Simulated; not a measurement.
# Ca on Ir(111): change of the work function, part 3 of 4

How does one ordered layer of Ca (fcc site) change the work function of Ir(111), and what dipole does each adsorbate carry?

Plane-wave DFT, PBEsol, built-in PAW.

So far, work function, upper face (eV): step 2 (the clean slab) 5.60; step 3 (17 atoms, coverage 0.25 ML, cell 2x2) 2.05.

## Step 5: The slab at 0.25 ML, atoms frozen

This step: plane-wave DFT, PBEsol, built-in PAW.

To see where the charge goes, the covered slab, the bare substrate and the adsorbate layer are each run at the same frozen positions and on the same grid.

Contents of input.yaml:

```yaml
crystal:
  lattice:
    - [5.4305800796, 0.0, 0.0]
    - [2.7152900398, 4.7030203062, 0.0]
    - [0.0, 0.0, 27.4960083564]
  atoms:
    - { symbol: Ir, position: [0.0, 0.0, 0.327320238] }
    - { symbol: Ir, position: [0.1666666667, 0.1666666667, 0.4079510338] }
    - { symbol: Ir, position: [0.3334925988, 0.3334925988, 0.4878408141] }
    - { symbol: Ir, position: [-0.0034410483, -0.0034410483, 0.5665944974] }
    - { symbol: Ir, position: [0.0, 0.5, 0.327320238] }
    - { symbol: Ir, position: [0.1666666667, 0.6666666667, 0.4079510338] }
    - { symbol: Ir, position: [0.3334925988, 0.8330148024, 0.4878408141] }
    - { symbol: Ir, position: [-0.0034410483, 0.5068820966, 0.5665944974] }
    - { symbol: Ir, position: [0.5, 0.0, 0.327320238] }
    - { symbol: Ir, position: [0.6666666667, 0.1666666667, 0.4079510338] }
    - { symbol: Ir, position: [0.8330148024, 0.3334925988, 0.4878408141] }
    - { symbol: Ir, position: [0.5068820966, -0.0034410483, 0.5665944974] }
    - { symbol: Ir, position: [0.5, 0.5, 0.327320238] }
    - { symbol: Ir, position: [0.6666666667, 0.6666666667, 0.4079510338] }
    - { symbol: Ir, position: [0.8333333333, 0.8333333333, 0.485344474] }
    - { symbol: Ir, position: [0.5, 0.5, 0.5682966497] }
    - { symbol: Ca, position: [0.1666666667, 0.1666666667, 0.649899291] }
kpoints:
  mp_grid: { grid: [7, 7, 1] }
hamiltonian:
  xc: pbesol
scf:
  occupations: { method: fermi_dirac, width: 0.1 }
  convergence: { dr2_threshold: 1.0e-08 }
efield:
  axis: 3
  dipole_correction: true
  ramp_position: 0.97
  ramp_width: 0.06
output:
  write_potential: true
  write_density: true
  volumetric_format: npy
```

Started as:

```sh
dft run input.yaml --threads 4 --pin off --max-ram 6144MiB --backend cpu --events-out ev --progress --plain --runs-dir out
```

Numbers of over 12 decimals in the logs are rounded to 6 here.

Log:

```text
[...]
Crystal: 17 atoms, lattice volume = 702.252 Å³
Basis set: ecut = 420 eV, 13657 PW (Γ)
Bands: 170, of which v1, the nominal top of the filled ones, is band 141 counted from 1 (140 counted from 0)
Symmetry: 6 space group operations
[...]
k-points: 8 of 49 (time reversal used)
[...]
SCF iter   1: F=—  HF=-190572.006271 eV  |F-HF|=—  |Δ(HF+E_count)|=         —  Δρ=8.90e-3  dr2=5.31e0  ethr=1.77e-3  p=0.442 e·Å  D=1.14e-1 V/Å  ΔV_dip=-3.13 eV  dr2_dipole=1.48e0  V_vac-E_F(+/−)=2.06/5.20 eV  ⟨swp⟩=8.8  Hψ=6214  notcnv=0  defer=5
[...]
SCF iter  12: F=-190571.894702 eV  HF=-190571.894702 eV  |F-HF|=2.04e-10  |Δ(HF+E_count)|=   4.69e-9  Δρ=3.74e-7  dr2=2.84e-9  ethr=3.55e-12  p=0.505 e·Å  D=1.30e-1 V/Å  ΔV_dip=-3.57 eV  dr2_dipole=1.21e-10  V_vac-E_F(+/−)=2.05/5.63 eV  ⟨swp⟩=13.5  Hψ=3813  notcnv=0
SCF 1 converged in 12 iterations: F = -190571.894702 eV  dr2 = 2.84e-9
[...]
SCF converged after 12 iterations
Free energy (F): -190571.894702 eV
[...]
Internal energy: -190571.276643 eV  (E = F + TS)
E sigma→0 (E₀):  -190571.585673 eV
Entropy (-TS):   -0.618059 eV (-36.356 meV/atom)
Fermi energy:    6.184731 eV
Dipole field:    D = 0.129990 V/Å  (p = 0.504476 e·Å, saw-weighted, corrected)
Work function:   Φ+ = 2.0529 eV   Φ− = 5.6272 eV
[...]
--- Band table (eV; the first three rows and the last of 8) ---
  k-point 0: bands = [... 137 lower, 6.7891, 6.7891, 6.8565, 6.9428, 6.9428, 7.0955, 7.0955, 7.1333, ... 25 higher]
  k-point 1: bands = [... 137 lower, 6.4675, 6.6048, 6.6335, 6.6971, 6.7305, 6.8436, 6.8487, 6.8825, ... 25 higher]
  k-point 2: bands = [... 137 lower, 5.8802, 5.8848, 5.9943, 6.1585, 6.2327, 6.3138, 6.4045, 6.4209, ... 25 higher]
  k-point 7: bands = [... 137 lower, 5.6836, 5.8613, 5.8772, 5.9075, 5.9280, 6.1816, 6.1944, 6.3972, ... 25 higher]
```

It took 53 s on 4 threads of Arm Neoverse V1, shared host; peak memory 2.7 GiB; 3.3 min of CPU time.

This step gave:

```
energy at zero smearing        : -190571.5857 eV
work function, upper face      : 2.053 eV
dipole along the normal        : 0.5045 e·Å
step between the vacuum levels : -3.574 eV
```

The work function of the upper face is 2.05 eV.

## Step 6: The substrate of the 0.25 ML cell alone

System of this step: Ca/Ir(111), substrate alone, atoms held. The cell holds 16 atoms: 16 Ir. Cell: a = 5.431 Å, b = 5.431 Å, c = 27.496 Å, α = 90.0°, β = 90.0°, γ = 60.0°. Vacuum lies along c.

The second part, atoms unmoved.

input.yaml: that of step 5 with these lines changed.

```diff
@@ -22,3 +22,2 @@
     - { symbol: Ir, position: [0.5, 0.5, 0.5682966497] }
-    - { symbol: Ca, position: [0.1666666667, 0.1666666667, 0.649899291] }
 kpoints:
```

Log:

```text
[...]
Crystal: 16 atoms, lattice volume = 702.252 Å³
Basis set: ecut = 420 eV, 13657 PW (Γ)
Bands: 164, of which v1, the nominal top of the filled ones, is band 136 counted from 1 (135 counted from 0)
Symmetry: 6 space group operations
[...]
k-points: 8 of 49 (time reversal used)
[...]
SCF iter   1: F=—  HF=-188776.308092 eV  |F-HF|=—  |Δ(HF+E_count)|=         —  Δρ=7.28e-3  dr2=1.90e0  ethr=1.77e-3  p=0.002 e·Å  D=5.09e-4 V/Å  ΔV_dip=-0.01 eV  dr2_dipole=4.37e-2  V_vac-E_F(+/−)=5.29/5.30 eV  ⟨swp⟩=8.6  Hψ=6008  notcnv=0  defer=12
[...]
SCF iter  10: F=-188776.246641 eV  HF=-188776.246641 eV  |F-HF|=3.46e-9  |Δ(HF+E_count)|=   6.37e-9  Δρ=2.39e-7  dr2=4.40e-10  ethr=3.68e-12  p=0.001 e·Å  D=3.72e-4 V/Å  ΔV_dip=-0.01 eV  dr2_dipole=2.94e-18  V_vac-E_F(+/−)=5.63/5.64 eV  ⟨swp⟩=13.2  Hψ=3863  notcnv=0
SCF 1 converged in 10 iterations: F = -188776.246641 eV  dr2 = 4.40e-10
[...]
SCF converged after 10 iterations
Free energy (F): -188776.246641 eV
[...]
Internal energy: -188775.682832 eV  (E = F + TS)
E sigma→0 (E₀):  -188775.964736 eV
Entropy (-TS):   -0.563809 eV (-35.238 meV/atom)
Fermi energy:    4.413956 eV
Dipole field:    D = 0.000372 V/Å  (p = 0.001442 e·Å, saw-weighted, corrected)
Work function:   Φ+ = 5.6319 eV   Φ− = 5.6421 eV
[...]
--- Band table (eV; the first three rows and the last of 8) ---
  k-point 0: bands = [... 132 lower, 5.1022, 5.1022, 5.1098, 5.2417, 5.2417, 5.3457, 5.3457, 5.3626, ... 24 higher]
  k-point 1: bands = [... 132 lower, 4.8271, 4.9524, 4.9573, 4.9753, 4.9814, 5.0914, 5.1430, 5.1479, ... 24 higher]
  k-point 2: bands = [... 132 lower, 4.1541, 4.1691, 4.2863, 4.3647, 4.4079, 4.5443, 4.5817, 4.7751, ... 24 higher]
  k-point 7: bands = [... 132 lower, 3.8546, 4.1516, 4.1780, 4.2495, 4.2749, 4.3036, 4.4417, 4.4726, ... 24 higher]
```

It took 46 s on 4 threads; peak memory 2.6 GiB.

This step gave:

| Item | Value |
| --- | --- |
| energy at zero smearing | -188775.9647 eV |
| work function, upper face | 5.632 eV |
| dipole along the normal | 0.001442 e·Å |

The work function of the upper face is 5.63 eV.

## Step 7: The adsorbate layer of the 0.25 ML cell alone

System of this step: Ca/Ir(111), adsorbate layer alone, atoms held. The cell holds 1 atom: 1 Ca. Its edges and angles: a = 5.431 Å, b = 5.431 Å, c = 27.496 Å, α = 90.0°, β = 90.0°, γ = 60.0°. Vacuum lies along c.

The third part; a free layer of atoms may carry a moment, so spin is on.

input.yaml, the sections that differ from step 6:

```yaml
crystal:
  lattice:
    - [5.4305800796, 0.0, 0.0]
    - [2.7152900398, 4.7030203062, 0.0]
    - [0.0, 0.0, 27.4960083564]
  atoms:
    - { symbol: Ca, position: [0.1666666667, 0.1666666667, 0.649899291], spin: 1.0 }
magnetization:
  spin_polarized: true
# kpoints, hamiltonian, scf, efield, output: as in step 6
```

Log:

```text
[...]
Crystal: 1 atoms, lattice volume = 702.252 Å³
Basis set: ecut = 420 eV, 13657 PW (Γ)
Bands: 10, of which v1, the nominal top of the filled ones, is band 5 counted from 1 (4 counted from 0)
Symmetry: 12 space group operations
k-points: 8 of 49
[...]
Starting moments: Σ|m| = 1 μB on 1 of 1 site
[...]
SCF iter   7: F=—  HF=-1792.009933 eV  |F-HF|=—  |Δ(HF+E_count)|=   3.23e-3  Δρ=1.13e-3 (↑1.12e-3 ↓1.13e-3)  dr2=2.25e-8  dr2_m=8.15e-3  M=0.005 μB ∫|m|=0.007 μB  β_m=0.31  ethr=1.61e-9  p=0.000 e·Å  D=1.80e-6 V/Å  ΔV_dip=-0.00 eV  dr2_dipole=6.58e-12  V_vac-E_F(+/−)=2.94/2.94 eV  ⟨swp⟩=4.5  Hψ=497  notcnv=0
[...]
spin-set hold released at iteration 7 (site moments contracting): the magnetisation degrees of freedom join the quasi-Newton model from the next iteration; the mixer history was flushed
SCF iter   8: F=—  HF=-1792.011592 eV  |F-HF|=—  |Δ(HF+E_count)|=   1.66e-3  Δρ=7.88e-4 (↑7.88e-4 ↓7.88e-4)  dr2=1.96e-8  dr2_m=3.99e-3  M=0.004 μB ∫|m|=0.006 μB  β_m=0.56  ethr=1.00e-10  p=0.000 e·Å  D=1.25e-6 V/Å  ΔV_dip=-0.00 eV  dr2_dipole=2.97e-14  V_vac-E_F(+/−)=2.94/2.94 eV  ⟨swp⟩=8.2  Hψ=926  notcnv=0  κ⁻¹=1.0e0(r=1)
density mixer auto → broyden: gapped, with few screened modes (density of states about μ 1.38 of a free-electron gas's, 16 screened modes)
SCF iter   9: F=—  HF=-1792.013184 eV  |F-HF|=—  |Δ(HF+E_count)|=   1.59e-3  Δρ=7.70e-6 (↑7.19e-6 ↓7.70e-6)  dr2=3.32e-9  dr2_m=3.57e-7  M=0.000 μB ∫|m|=0.001 μB  β_m=0.30  ethr=1.00e-10  p=0.000 e·Å  D=1.38e-6 V/Å  ΔV_dip=-0.00 eV  dr2_dipole=7.32e-12  V_vac-E_F(+/−)=2.94/2.94 eV  ⟨swp⟩=4.1  Hψ=1239  notcnv=0  κ⁻¹=1.2e-5(r=2)
[...]
SCF iter  15: F=-1792.013188 eV  HF=-1792.013188 eV  |F-HF|=1.95e-10  |Δ(HF+E_count)|=  8.48e-11  Δρ=2.39e-8 (↑2.39e-8 ↓2.28e-8)  dr2=1.45e-13  dr2_m=3.47e-12  M=0.000 μB ∫|m|=0.000 μB  ethr=1.00e-12  p=0.000 e·Å  D=9.24e-7 V/Å  ΔV_dip=-0.00 eV  dr2_dipole=4.16e-16  V_vac-E_F(+/−)=2.94/2.94 eV  ⟨swp⟩=2.0  Hψ=304  notcnv=0
SCF 1 converged in 15 iterations: F = -1792.013188 eV  dr2 = 1.45e-13
[...]
WARN: the starting moments were not kept: the SCF closed with an absolute magnetisation of 1.2e-5 μB, where they sum to 1 μB in size (1 site). That is at most 0.1 of that sum. Measured as dr2_m measures the in/out step, that magnetisation stands 6.0e-12 eV from none, at or under the dr2_threshold of 1.0e-8 eV: it is no larger than a step whose dr2_m would equal this threshold. The system may hold no moment; this SCF  [...]
[...]
this state was not tested for a lower state beside it, because the mixer in use, unlike msr1, does not test its closes by its own steps (another_mixer; see scf.mixing.algorithm and scf.lower_state_search)
SCF converged after 15 iterations
Magnetization: 0.0000 μB (5.0000 up, 5.0000 down)
Absolute magnetization: 0.0000 μB (∫|ρ↑−ρ↓|, with the PAW one-centre terms)
[...]
Per-site moments (μB) at R_I (Å): [(2.0920219959628485e-6, 2.240114)]
Free energy (F): -1792.013188 eV
[...]
Internal energy: -1791.996682 eV  (E = F + TS)
E sigma→0 (E₀):  -1792.004935 eV
Entropy (-TS):   -0.016506 eV (-16.506 meV/atom)
Fermi energy:    -2.361105 eV
Dipole field:    D = 0.000001 V/Å  (p = 0.000004 e·Å, saw-weighted, corrected)
Work function:   Φ+ = 2.9397 eV   Φ− = 2.9398 eV
[...]
--- Band table (eV; the first three rows and the last of 16) ---
[...]
```

It took 6.9 s on 4 threads; peak memory 0.82 GiB.

This step gave:

* energy at zero smearing: -1792.0049 eV
* dipole along the normal: 3.64e-6 e·Å

At this spacing and smearing the free layer keeps no moment.

## Step 8: Density difference at 0.25 ML

This step: plane-wave DFT, PBEsol, built-in PAW; density difference on adsorption.

The densities of the parts are taken from that of the whole and averaged over planes; the first moment of what is left gives the step in the potential.

Numbers from this step:

| Quantity | Value |
| --- | --- |
| largest charge moved | 0.01259 e/Å² |
| potential step from the moved charge | -3.564 eV |

The electron density difference oscillates, so the rows of the table below give means over windows of 1 Å about each position, cut where the curve ends. Its maxima inside the range that stand out by 2 % of the span (Å: e/Å³): 11.3: 3.5e-4, 13.0: 0.00200, 13.7: 0.00338, 15.0: 0.00102, 15.6: -0.00173, 16.8: 0.0227, 18.3: -0.00251. Its minima: 9.7: -4.4e-4, 12.5: -7.0e-4, 13.3: -0.00190, 14.5: -0.00346, 15.3: -0.00495, 15.9: -0.00882, 17.9: -0.00494, 19.0: -0.00807.

Planar mean, whole system less its parts. Electron density difference against z; means over each step:

z (Å), electron density difference (e/Å³) and a bar from the least value:
```
        5     0.0000 #########
        6     0.0000 #########
        7     0.0000 ##########
        8    -0.0001 #########
        9     0.0001 ##########
       10    -0.0001 #########
       11     0.0001 ##########
       12    -0.0003 #########
       13     0.0000 #########
       14     0.0001 ##########
       15    -0.0020 #######
       16     0.0001 ##########
       17     0.0145 ##############################
       18    -0.0034 #####
       19    -0.0067 
       20    -0.0027 ######
       21     0.0000 #########
       22     0.0002 ##########
       23     0.0001 ##########
       24     0.0000 #########
       25     0.0000 #########
       26     0.0000 #########
```

Planar mean, whole system less its parts. Electrons moved below z against z:

z (Å), electrons moved below z (e/Å²) and a bar from the least value:
```
        5     0.0000 ##########
        6     0.0000 ##########
        7     0.0000 ##########
        8     0.0000 ##########
        9     0.0000 ##########
       10    -0.0002 ##########
       11     0.0000 ##########
       12     0.0000 ##########
       13     0.0001 ##########
       14     0.0008 ############
       15    -0.0008 ########
       16    -0.0052 
       17     0.0097 ############################
       18     0.0105 ##############################
       19     0.0055 ####################
       20     0.0003 ##########
       21    -0.0003 #########
       22    -0.0001 ##########
       23     0.0000 ##########
       24     0.0000 ##########
       25     0.0000 ##########
       26     0.0000 ##########
```

[end of part 3 of 4]

[Logs are printed without paths, hosts, clocks, repeated set-up lines and the standing remarks that a program may print on its own settings, such as how far it seeks lower states.]

[Hosts, paths, dates, database ids (printed as entryN), source tags and the programs' standing remarks are cut or masked in the printed files.]

[Maps of the electrostatic potential energy from the program leave out the sawtooth potential of an applied field or a dipole correction, so their vacuum need not be flat; planar profiles and work functions include it.]
